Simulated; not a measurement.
# I(V) of Cr(100) / 2 layers LiF / Cr(100)

Wanted: I(V), the biased transmission and the potential profile of Cr(100) / 2 layers LiF / Cr(100).

Main program and level: unnamed code; plane-wave DFT, PBE+D3(BJ), PAW files; relaxation of a short slab with its lowest layers held; PAW set soft_1, in the first sound run; inputs show where later runs differ.

## 1. The structure

The cell holds 12 atoms: 8 Cr, 2 F and 2 Li. Its edges and angles: a = 2.884 Å, b = 2.884 Å, c = 31.439 Å, α = 90.0°, β = 90.0°, γ = 90.0°. It derives from LiF and Cr. Vacuum lies along c.

## 2. Relaxation of a short slab

The distances at the junction aren't known in advance. A short slab of four layers a side finds them cheaply; its lowest layers are held. D3(BJ) dispersion is added in case the barrier binds weakly; it also acts between the metal's atoms, where it tends to overbind.

File input.yaml:

```yaml
crystal:
  lattice:
    - [2.8839, 0.0, 0.0]
    - [0.0, 2.8839, 0.0]
    - [0.0, 0.0, 31.4388120208]
  atoms:
    - { symbol: Cr, position: [0.5, 0.5, 0.1908469059] }
    - { symbol: Cr, position: [0.0, 0.0, 0.2367121886] }
    - { symbol: Cr, position: [0.5, 0.5, 0.2825774713] }
    - { symbol: Cr, position: [0.0, 0.0, 0.3284427539] }
    - { symbol: F, position: [0.0, 0.0, 0.4206854251] }
    - { symbol: Li, position: [0.5, 0.5, 0.4206854251] }
    - { symbol: F, position: [0.5, 0.5, 0.4838911219] }
    - { symbol: Li, position: [0.0, 0.0, 0.4838911219] }
    - { symbol: Cr, position: [0.5, 0.5, 0.5761337931] }
    - { symbol: Cr, position: [0.0, 0.0, 0.6219990758] }
    - { symbol: Cr, position: [0.5, 0.5, 0.6678643585] }
    - { symbol: Cr, position: [0.0, 0.0, 0.7137296411] }
kpoints:
  mp_grid: { grid: [9, 9, 1] }
hamiltonian:
  xc: pbe
  dispersion: d3bj
  pseudopotentials: { kind: paw, paw: { folder: soft_1 } }
scf:
  occupations: { method: fermi_dirac, width: 0.1 }
relax:
  f_tol: 0.03
  max_steps: 80
  constraints: [{ sites: [0, 1] }]
output:
  write_potential: true
  write_density: true
  volumetric_format: npy
```

Command:

```sh
dft run input.yaml --threads 4 --pin off --max-ram 15360MiB --backend cpu --events-out ev --progress --plain --runs-dir out
```

Numbers of over 12 decimals in the logs are rounded to 6 here.

The log of the run:

```text
Warning: crystal.symmetry: narrowed to the stabiliser of the relax constraints — unitary ops 16 → 8; lowered at sites 0, 1, 10, 11 (the operations that carried what is held of a site onto what its image site leaves free; the constrained walk keeps no symmetry that its constraints do not admit)
Engine: dft, aarch64-unknown-linux-gnu
Pseudopotentials: kind: paw
Pseudopotential: Cr, paw, valence charge 14, recommended cutoff 420 eV (normal), soft_1/Cr.paw
Pseudopotential: F, paw, valence charge 7, recommended cutoff 420 eV (normal), soft_1/F.paw
Pseudopotential: Li, paw, valence charge 3, recommended cutoff 420 eV (normal), soft_1/Li.paw
Functional definition: PBE
  parameter kappa = 0.804
  parameter beta = 0.066725
  exchange = pbe_x(kappa = kappa, mu = beta*pi^2/3)
  correlation = pbe_c(beta = beta)
Crystal: 12 atoms, lattice volume = 261.473 Å³
Basis set: ecut = 420 eV, 5085 PW (Γ), exchange–correlation on 40×40×432 points (8 copies of the dense FFT grid, shifted against one another)
Bands: 80, of which v1, the nominal top of the filled ones, is band 66 counted from 1 (65 counted from 0)
Symmetry: 8 space group operations
k-points: 15 of 81
Non-local potential: Cr, projectors of the file, l = 0: 3, l = 1: 2, l = 2: 3, l = 3: 1
Non-local potential: F, projectors of the file, l = 0: 2, l = 1: 2, l = 2: 1
Non-local potential: Li, projectors of the file, l = 0: 3, l = 1: 2, l = 2: 1
PAW form: soft (Blöchl's): semilocal exchange-correlation on the pseudo side does not see the compensation charge
PAW one-centre angular grid: Cr, 590 points (default); XC on 64 Gauss nodes
PAW one-centre angular grid: F, 110 points (default); XC on 64 Gauss nodes
PAW one-centre angular grid: Li, 110 points (default); XC on 96 Gauss nodes
Initial density: superposition of atomic densities (neutral atoms: chi_scale 0, normalization atom)
Initial wavefunctions: pseudopotential atomic-orbital guess
Functional: x = pbe(κ = 0.804, μ = 0.219515), c = pbe(β = 0.066725)
SCF iter   1: F=—  HF=-29067.008325 eV  |F-HF|=—  |Δ(HF+E_count)|=         —  Δρ=1.69e-1  dr2=1.50e2  ethr=3.10e-3  ⟨swp⟩=7.7  Hψ=4996  notcnv=0
preconditioner: auto → LDOS  [metal: Δε(μ)=0.033 eV  Ē_g=5.414 eV  σ=0.100 eV  W_gap=0.08  n_scr=68 (ndim 8)  ℏωp=17.8 eV  f_vac=0.372  D(μ)=11.86/eV (n_scr^D=104)  β→1.0]
SCF iter   2: F=—  HF=-29082.017973 eV  |F-HF|=—  |Δ(HF+E_count)|=    1.50e1  Δρ=2.59e-1  dr2=2.93e2  ethr=3.10e-3  ⟨swp⟩=6.8  Hψ=4058  notcnv=0
SCF iter   3: F=—  HF=-29051.592050 eV  |F-HF|=—  |Δ(HF+E_count)|=    3.04e1  Δρ=6.61e-2  dr2=1.90e1  ethr=3.10e-3  ⟨swp⟩=3.7  Hψ=3122  notcnv=0
SCF iter   4: F=—  HF=-29049.642563 eV  |F-HF|=—  |Δ(HF+E_count)|=    1.95e0  Δρ=3.48e-2  dr2=4.80e0  ethr=3.10e-3  ⟨swp⟩=3.0  Hψ=2709  notcnv=0
SCF iter   5: F=—  HF=-29049.348588 eV  |F-HF|=—  |Δ(HF+E_count)|=   2.94e-1  Δρ=1.19e-2  dr2=8.22e-1  ethr=3.10e-3  ⟨swp⟩=2.1  Hψ=1878  notcnv=0
SCF iter   6: F=—  HF=-29049.354735 eV  |F-HF|=—  |Δ(HF+E_count)|=   6.15e-3  Δρ=2.97e-3  dr2=2.46e-2  ethr=6.23e-4  ⟨swp⟩=2.5  Hψ=1580  notcnv=0
SCF iter   7: F=—  HF=-29049.354966 eV  |F-HF|=—  |Δ(HF+E_count)|=   2.31e-4  Δρ=1.71e-3  dr2=2.38e-2  ethr=1.86e-5  ⟨swp⟩=2.1  Hψ=1860  notcnv=0
SCF iter   8: F=—  HF=-29049.355333 eV  |F-HF|=—  |Δ(HF+E_count)|=   3.68e-4  Δρ=7.76e-4  dr2=5.62e-3  ethr=1.80e-5  ⟨swp⟩=1.1  Hψ=1203  notcnv=0
SCF iter   9: F=—  HF=-29049.355639 eV  |F-HF|=—  |Δ(HF+E_count)|=   3.06e-4  Δρ=2.73e-4  dr2=2.66e-4  ethr=4.26e-6  ⟨swp⟩=1.7  Hψ=1369  notcnv=0
SCF iter  10: F=—  HF=-29049.355651 eV  |F-HF|=—  |Δ(HF+E_count)|=   1.29e-5  Δρ=1.17e-4  dr2=8.25e-5  ethr=2.02e-7  ⟨swp⟩=2.1  Hψ=1730  notcnv=0
SCF iter  11: F=—  HF=-29049.355658 eV  |F-HF|=—  |Δ(HF+E_count)|=   6.84e-6  Δρ=6.70e-5  dr2=3.13e-5  ethr=6.25e-8  ⟨swp⟩=1.6  Hψ=1304  notcnv=0
SCF iter  12: F=-29049.355658 eV  HF=-29049.355659 eV  |F-HF|=1.36e-6  |Δ(HF+E_count)|=   7.47e-7  Δρ=2.27e-5  dr2=1.93e-6  ethr=1.70e-8  ⟨swp⟩=13.4  Hψ=11432  notcnv=0
SCF 1 converged in 12 iterations: F = -29049.355658 eV  dr2 = 1.93e-6
  Residual-converged pass: ⟨swp⟩=1.1  Hψ=1261  notcnv=0  max |occ|·‖R‖ = 7.1e-9 eV (tolerance 1.0e-8 eV)  dr2=1.93e-6  dr2_onsite=1.88e-7  max |Δocc| = 2.0e-13
  greatest PAW one-centre occupation: 1.000 electrons in one spin orbital (limit 2), on the Cr atom at site 10 (counted from 0), in its partial waves of l = 0
relax step   1: F+E_penalty+E_count = -29049.35565770 eV  Δ(F+E_penalty+E_count) = +0.000e0 eV  max|allowed force component| = 1.641e0 eV/Å  Δτ_max = 0.0000 Å  (12 SCF iters, dr2 threshold 2.25e-5 eV, accepted)
Initial density: handed on by an earlier stage of this run
Initial wavefunctions: those handed on with the density
SCF iter   1: F=—  HF=-29050.113860 eV  |F-HF|=—  |Δ(HF+E_count)|=         —  Δρ=4.16e-2  dr2=1.65e1  ethr=3.10e-3  ⟨swp⟩=5.5  Hψ=2920  notcnv=0
preconditioner: auto → LDOS  [metal: Δε(μ)=0.013 eV  Ē_g=3.678 eV  σ=0.100 eV  W_gap=0.03  n_scr=68 (ndim 8)  ℏωp=17.8 eV  f_vac=0.384  D(μ)=13.75/eV (n_scr^D=118)  β→1.0]
SCF iter   2: F=—  HF=-29049.930583 eV  |F-HF|=—  |Δ(HF+E_count)|=   1.83e-1  Δρ=2.67e-2  dr2=2.78e0  ethr=3.10e-3  ⟨swp⟩=2.0  Hψ=1528  notcnv=0
SCF iter   3: F=—  HF=-29049.844752 eV  |F-HF|=—  |Δ(HF+E_count)|=   8.58e-2  Δρ=1.39e-2  dr2=7.86e-1  ethr=2.11e-3  ⟨swp⟩=2.8  Hψ=2240  notcnv=0
SCF iter   4: F=—  HF=-29049.818715 eV  |F-HF|=—  |Δ(HF+E_count)|=   2.60e-2  Δρ=1.86e-3  dr2=1.26e-2  ethr=5.95e-4  ⟨swp⟩=2.5  Hψ=1511  notcnv=0
SCF iter   5: F=—  HF=-29049.817841 eV  |F-HF|=—  |Δ(HF+E_count)|=   8.74e-4  Δρ=4.98e-4  dr2=2.20e-3  ethr=9.56e-6  ⟨swp⟩=2.1  Hψ=1655  notcnv=0
SCF iter   6: F=—  HF=-29049.817938 eV  |F-HF|=—  |Δ(HF+E_count)|=   9.72e-5  Δρ=2.86e-4  dr2=5.26e-4  ethr=1.67e-6  ⟨swp⟩=2.0  Hψ=1568  notcnv=0
SCF iter   7: F=—  HF=-29049.817984 eV  |F-HF|=—  |Δ(HF+E_count)|=   4.61e-5  Δρ=1.92e-4  dr2=1.57e-4  ethr=3.98e-7  ⟨swp⟩=2.0  Hψ=1615  notcnv=0
SCF iter   8: F=-29049.817976 eV  HF=-29049.817987 eV  |F-HF|=1.10e-5  |Δ(HF+E_count)|=   2.46e-6  Δρ=5.81e-5  dr2=1.80e-5  ethr=7.58e-8  ⟨swp⟩=11.7  Hψ=10159  notcnv=0
SCF 2 converged in 8 iterations: F = -29049.817976 eV  dr2 = 1.80e-5
relax step   2: F+E_penalty+E_count = -29049.81797597 eV  Δ(F+E_penalty+E_count) = -4.623e-1 eV  max|allowed force component| = 1.313e0 eV/Å  Δτ_max = 0.1948 Å  (8 SCF iters, dr2 threshold 1.00e-4 eV, accepted)
SCF iter   1: F=—  HF=-29050.423707 eV  |F-HF|=—  |Δ(HF+E_count)|=         —  Δρ=4.69e-2  dr2=2.15e1  ethr=3.10e-3  ⟨swp⟩=4.9  Hψ=2882  notcnv=0
preconditioner: auto → LDOS  [metal: Δε(μ)=0.078 eV  Ē_g=3.801 eV  σ=0.100 eV  W_gap=0.19  n_scr=68 (ndim 8)  ℏωp=17.8 eV  f_vac=0.391  D(μ)=11.66/eV (n_scr^D=104)  β→1.0]
[...]
relax step   6: F+E_penalty+E_count = -29050.41573240 eV  Δ(F+E_penalty+E_count) = -1.227e-1 eV  max|allowed force component| = 3.012e-1 eV/Å  Δτ_max = 0.1950 Å  (9 SCF iters, dr2 threshold 2.73e-5 eV, accepted)
relax step   7: F+E_penalty+E_count = -29050.46260134 eV  Δ(F+E_penalty+E_count) = -4.687e-2 eV  max|allowed force component| = 2.636e-1 eV/Å  Δτ_max = 0.1926 Å  (9 SCF iters, dr2 threshold 7.81e-5 eV, accepted)
relax step   8: F+E_penalty+E_count = -29050.51404132 eV  Δ(F+E_penalty+E_count) = -5.144e-2 eV  max|allowed force component| = 1.264e-1 eV/Å  Δτ_max = 0.1909 Å  (8 SCF iters, dr2 threshold 5.32e-5 eV, accepted)
relax step   9: F+E_penalty+E_count = -29050.56350496 eV  Δ(F+E_penalty+E_count) = -4.946e-2 eV  max|allowed force component| = 1.056e-1 eV/Å  Δτ_max = 0.1962 Å  (10 SCF iters, dr2 threshold 3.67e-6 eV, accepted)
relax step  10: F+E_penalty+E_count = -29050.62190560 eV  Δ(F+E_penalty+E_count) = -5.840e-2 eV  max|allowed force component| = 1.350e-1 eV/Å  Δτ_max = 0.1977 Å  (10 SCF iters, dr2 threshold 2.56e-6 eV, accepted)
relax step  11: F+E_penalty+E_count = -29050.69653677 eV  Δ(F+E_penalty+E_count) = -7.463e-2 eV  max|allowed force component| = 1.814e-1 eV/Å  Δτ_max = 0.1963 Å  (9 SCF iters, dr2 threshold 1.27e-5 eV, accepted)
relax step  12: F+E_penalty+E_count = -29050.77429405 eV  Δ(F+E_penalty+E_count) = -7.776e-2 eV  max|allowed force component| = 1.858e-1 eV/Å  Δτ_max = 0.1940 Å  (9 SCF iters, dr2 threshold 3.29e-5 eV, accepted)
relax step  13: F+E_penalty+E_count = -29050.83416264 eV  Δ(F+E_penalty+E_count) = -5.987e-2 eV  max|allowed force component| = 9.071e-2 eV/Å  Δτ_max = 0.1943 Å  (9 SCF iters, dr2 threshold 3.45e-5 eV, accepted)
relax step  14: F+E_penalty+E_count = -29050.86712392 eV  Δ(F+E_penalty+E_count) = -3.296e-2 eV  max|allowed force component| = 7.487e-2 eV/Å  Δτ_max = 0.1913 Å  (11 SCF iters, dr2 threshold 1.96e-6 eV, accepted)
relax step  15: F+E_penalty+E_count = -29050.87200724 eV  Δ(F+E_penalty+E_count) = -4.883e-3 eV  max|allowed force component| = 1.137e-1 eV/Å  Δτ_max = 0.1084 Å  (10 SCF iters, dr2 threshold 1.34e-6 eV, accepted)
relax step  16: F+E_penalty+E_count = -29050.87180337 eV  Δ(F+E_penalty+E_count) = +2.039e-4 eV  max|allowed force component| = 1.150e-1 eV/Å  Δτ_max = 0.0195 Å  (7 SCF iters, dr2 threshold 8.80e-6 eV, rejected (line search))
relax step  17: F+E_penalty+E_count = -29050.87284969 eV  Δ(F+E_penalty+E_count) = -8.425e-4 eV  max|allowed force component| = 3.055e-2 eV/Å  Δτ_max = 0.0095 Å  (9 SCF iters, accepted)
SCF iter   1: F=—  HF=-29050.873277 eV  |F-HF|=—  |Δ(HF+E_count)|=         —  Δρ=1.25e-3  dr2=2.04e-2  ethr=5.93e-4  ⟨swp⟩=2.1  Hψ=1634  notcnv=0
preconditioner: auto → LDOS  [metal: Δε(μ)=0.010 eV  Ē_g=4.217 eV  σ=0.100 eV  W_gap=0.03  n_scr=68 (ndim 8)  ℏωp=17.8 eV  f_vac=0.449  D(μ)=13.18/eV (n_scr^D=114)  β→1.0]
SCF iter   2: F=—  HF=-29050.873096 eV  |F-HF|=—  |Δ(HF+E_count)|=   1.80e-4  Δρ=9.27e-4  dr2=3.07e-3  ethr=1.54e-5  ⟨swp⟩=1.1  Hψ=1381  notcnv=0
SCF iter   3: F=—  HF=-29050.873014 eV  |F-HF|=—  |Δ(HF+E_count)|=   8.25e-5  Δρ=6.93e-4  dr2=1.90e-3  ethr=2.32e-6  ⟨swp⟩=2.0  Hψ=1490  notcnv=0
SCF iter   4: F=—  HF=-29050.872957 eV  |F-HF|=—  |Δ(HF+E_count)|=   5.66e-5  Δρ=1.31e-4  dr2=6.40e-5  ethr=1.44e-6  ⟨swp⟩=1.8  Hψ=1255  notcnv=0
SCF iter   5: F=—  HF=-29050.873003 eV  |F-HF|=—  |Δ(HF+E_count)|=   4.60e-5  Δρ=2.73e-5  dr2=2.44e-6  ethr=4.85e-8  ⟨swp⟩=2.5  Hψ=2101  notcnv=0
SCF iter   6: F=—  HF=-29050.873004 eV  |F-HF|=—  |Δ(HF+E_count)|=   7.76e-7  Δρ=9.08e-6  dr2=2.55e-7  ethr=1.85e-9  ⟨swp⟩=2.0  Hψ=1737  notcnv=0
SCF iter   7: F=—  HF=-29050.873004 eV  |F-HF|=—  |Δ(HF+E_count)|=   4.43e-7  Δρ=7.79e-6  dr2=2.68e-7  ethr=7.58e-11  ⟨swp⟩=11.2  Hψ=8380  notcnv=0
SCF iter   8: F=-29050.873004 eV  HF=-29050.873004 eV  |F-HF|=3.90e-9  |Δ(HF+E_count)|=   6.62e-8  Δρ=2.18e-6  dr2=1.77e-8  ethr=7.58e-11  ⟨swp⟩=9.3  Hψ=7903  notcnv=0
SCF 18 converged in 8 iterations: F = -29050.873004 eV  dr2 = 1.77e-8
relax step  18: F+E_penalty+E_count = -29050.87300439 eV  Δ(F+E_penalty+E_count) = -1.547e-4 eV  max|allowed force component| = 1.233e-3 eV/Å  Δτ_max = 0.0100 Å  (8 SCF iters, accepted)
NSCF: frozen V_eff on 15 k-points
the band table was solved once a step of the walk had ended and its energy, with any forces and stress, was formed, with the checks that follow a solve (5152 applications of the Hamiltonian). They found nothing against the state; the energy, forces and stress were not computed again (output.eigenvalues in the input reference)
WARN: The output density's exchange-correlation potential varies sharply where the density is thin. Do not read a vacuum level from v_tot or v_xc, or from such a field of the output density. On a cell that repeats whose density bears no net charge and no dipole along the vacuum's axis use v_es (v_loc + v_h of the components); under efield.dipole_correction with no amplitude use v_es + v_field, which holds any externa [...]
SCF converged after 8 iterations
Free energy (F): -29050.873004 eV
Harris-Foulkes:  -29050.873004 eV  (|F-HF|=3.90e-9)
Internal energy: -29050.443561 eV  (E = F + TS)
E sigma→0 (E₀):  -29050.658283 eV
Entropy (-TS):   -0.429443 eV (-35.787 meV/atom)
Fermi energy:    5.733565 eV
--- Per-component energies (eV) ---
  E_band       = -2916.573565
  E_kinetic    = 2854.716986
  E_local      = -227628.974398  (includes V_loc(G=0)·N_el)
  E_nonlocal   = 481.115339
  E_hartree    = 112563.539379
  E_xc         = -1097.400157
  E_vxc        = -1398.311554  (∫ρ·V_xc dr)
  E_paw        = -10214.376745  (= ΣΔE_a)
  E_vpaw       = -2352.191005  (= ΣTr[D̂ρ^β])
  E_aug_tail   = 0.007839  (compensation charges beyond the density's cutoff)
  E_ewald      = 93994.560471
  E_disp       = -3.632277  (pairwise vdW)
  E_smearing   = -0.429443  (= −TS)
  E_closure    = -0.000000  (closes the sum)
  Σ components = -29050.873004   (vs F -29050.873004, Δ=0.00e0)
--- Forces (eV/Å), atoms counted from 1 ---
  atom   1  Cr     0.00000000     0.00000000     1.84342016
  atom   2  Cr    -0.00000000     0.00000000    -1.84726877
  atom   3  Cr    -0.00000000     0.00000000     0.00012389
  atom   4  Cr    -0.00000000     0.00000000    -0.00001716
  atom   5  F      0.00000000     0.00000000     0.00123324
  atom   6  Li    -0.00000000     0.00000000     0.00065085
  atom   7  F      0.00000000     0.00000000     0.00084024
  atom   8  Li     0.00000000     0.00000000    -0.00045601
  atom   9  Cr     0.00000000     0.00000000     0.00038117
  atom  10  Cr     0.00000000     0.00000000     0.00066314
  atom  11  Cr     0.00000000     0.00000000     0.00050216
  atom  12  Cr    -0.00000000     0.00000000    -0.00010768
  max |Σ_I F_I| component: 3.48e-5 eV/Å
--- Band table (eV; the first three rows and the last of 15) ---
  k-point 0: bands = [... 62 lower, 5.4999, 5.4999, 5.5629, 5.5629, 5.5636, 5.6307, 6.0470, 6.0860, ... 10 higher]
  k-point 1: bands = [... 62 lower, 5.4695, 5.5593, 5.6050, 5.6122, 5.7100, 5.7699, 5.8403, 6.0606, ... 10 higher]
  k-point 2: bands = [... 62 lower, 5.2429, 5.4938, 5.5193, 5.5363, 5.6452, 5.7314, 6.2122, 6.4159, ... 10 higher]
  k-point 14: bands = [... 62 lower, 6.0467, 6.3121, 6.4219, 6.5218, 6.6209, 6.7843, 6.8609, 6.9221, ... 10 higher]
--- Relaxed structure (18 steps of the walk, 17 accepted, 0 SCFs on fresh bases) ---
  F+E_penalty+E_count = -29050.87300439 eV   max|allowed force component| = 1.233e-3 eV/Å
  atoms:
    - { symbol: Cr, position: [0.5, 0.5, 0.190847] }
    - { symbol: Cr, position: [0.0, 0.0, 0.236712] }
    - { symbol: Cr, position: [0.5, 0.5, 0.283665] }
    - { symbol: Cr, position: [0, 0.0, 0.322038] }
    - { symbol: F, position: [0, 0.0, 0.389914] }
    - { symbol: Li, position: [0.5, 0.5, 0.386690] }
    - { symbol: F, position: [0.5, 0.5, 0.450768] }
    - { symbol: Li, position: [0, 0.0, 0.454508] }
    - { symbol: Cr, position: [0.5, 0.5, 0.518928] }
    - { symbol: Cr, position: [0, 0.0, 0.554862] }
    - { symbol: Cr, position: [0.5, 0.5, 0.605909] }
    - { symbol: Cr, position: [0, 0.0, 0.641792] }
```

Wall time 2.4 min (4 threads of Arm Neoverse V2, shared host); peak memory 0.92 GiB; 9.6 min of CPU time.

This run has no spin polarisation, although Cr can carry a moment.

Step by step:

| step | energy less that of the first step (eV) | largest force component (eV/Å) |
| --- | --- | --- |
| 1 | 0.0000 | 1.6407 |
| 2 | -0.4623 | 1.3133 |
| 3 | -0.7097 | 0.4801 |
| 4 | -0.8128 | 0.2925 |
| 5 | -0.9373 | 0.2713 |
| 6 | -1.0601 | 0.3012 |
| 7 | -1.1069 | 0.2636 |
| 8 | -1.1584 | 0.1264 |
| 9 | -1.2078 | 0.1056 |
| 10 | -1.2662 | 0.1350 |
| 11 | -1.3409 | 0.1814 |
| 12 | -1.4186 | 0.1858 |
| 13 | -1.4785 | 0.0907 |
| 14 | -1.5115 | 0.0749 |
| 15 | -1.5163 | 0.1137 |
| 16 | -1.5161 | 0.1150 |
| 17 | -1.5172 | 0.0306 |
| 18 | -1.5173 | 0.0012 |

Relaxation step 16 was tried and not accepted.

The atoms that moved most (Å):

| atom | dx | dy | dz | length |
| --- | --- | --- | --- | --- |
| Cr12 | 0.000 | 0.000 | -2.262 | 2.262 |
| Cr10 | 0.000 | 0.000 | -2.111 | 2.111 |
| Cr11 | 0.000 | 0.000 | -1.948 | 1.948 |
| Cr9 | 0.000 | 0.000 | -1.798 | 1.798 |
| Li6 | 0.000 | 0.000 | -1.069 | 1.069 |
| F7 | 0.000 | 0.000 | -1.041 | 1.041 |
| F5 | 0.000 | 0.000 | -0.967 | 0.967 |
| Li8 | 0.000 | 0.000 | -0.924 | 0.924 |

This step gave:

| Quantity | Value |
| --- | --- |
| free energy | -29050.8730 eV |
| energy at zero smearing | -29050.6583 eV |
| Fermi energy | 5.734 eV |

One spacing between layers goes from 2.90 Å at the start to 2.03 Å. The largest force component on a free atom ends at 0.0012 eV/Å, under the tolerance of 0.03, after 18 steps.

[end of part 1 of 2]

[Logs are printed without paths, hosts, clocks, repeated set-up lines and the standing remarks that a program may print on its own settings, such as how far it seeks lower states.]

[Hosts, paths, dates, database ids (printed as entryN), source tags and the programs' standing remarks are cut or masked in the printed files.]
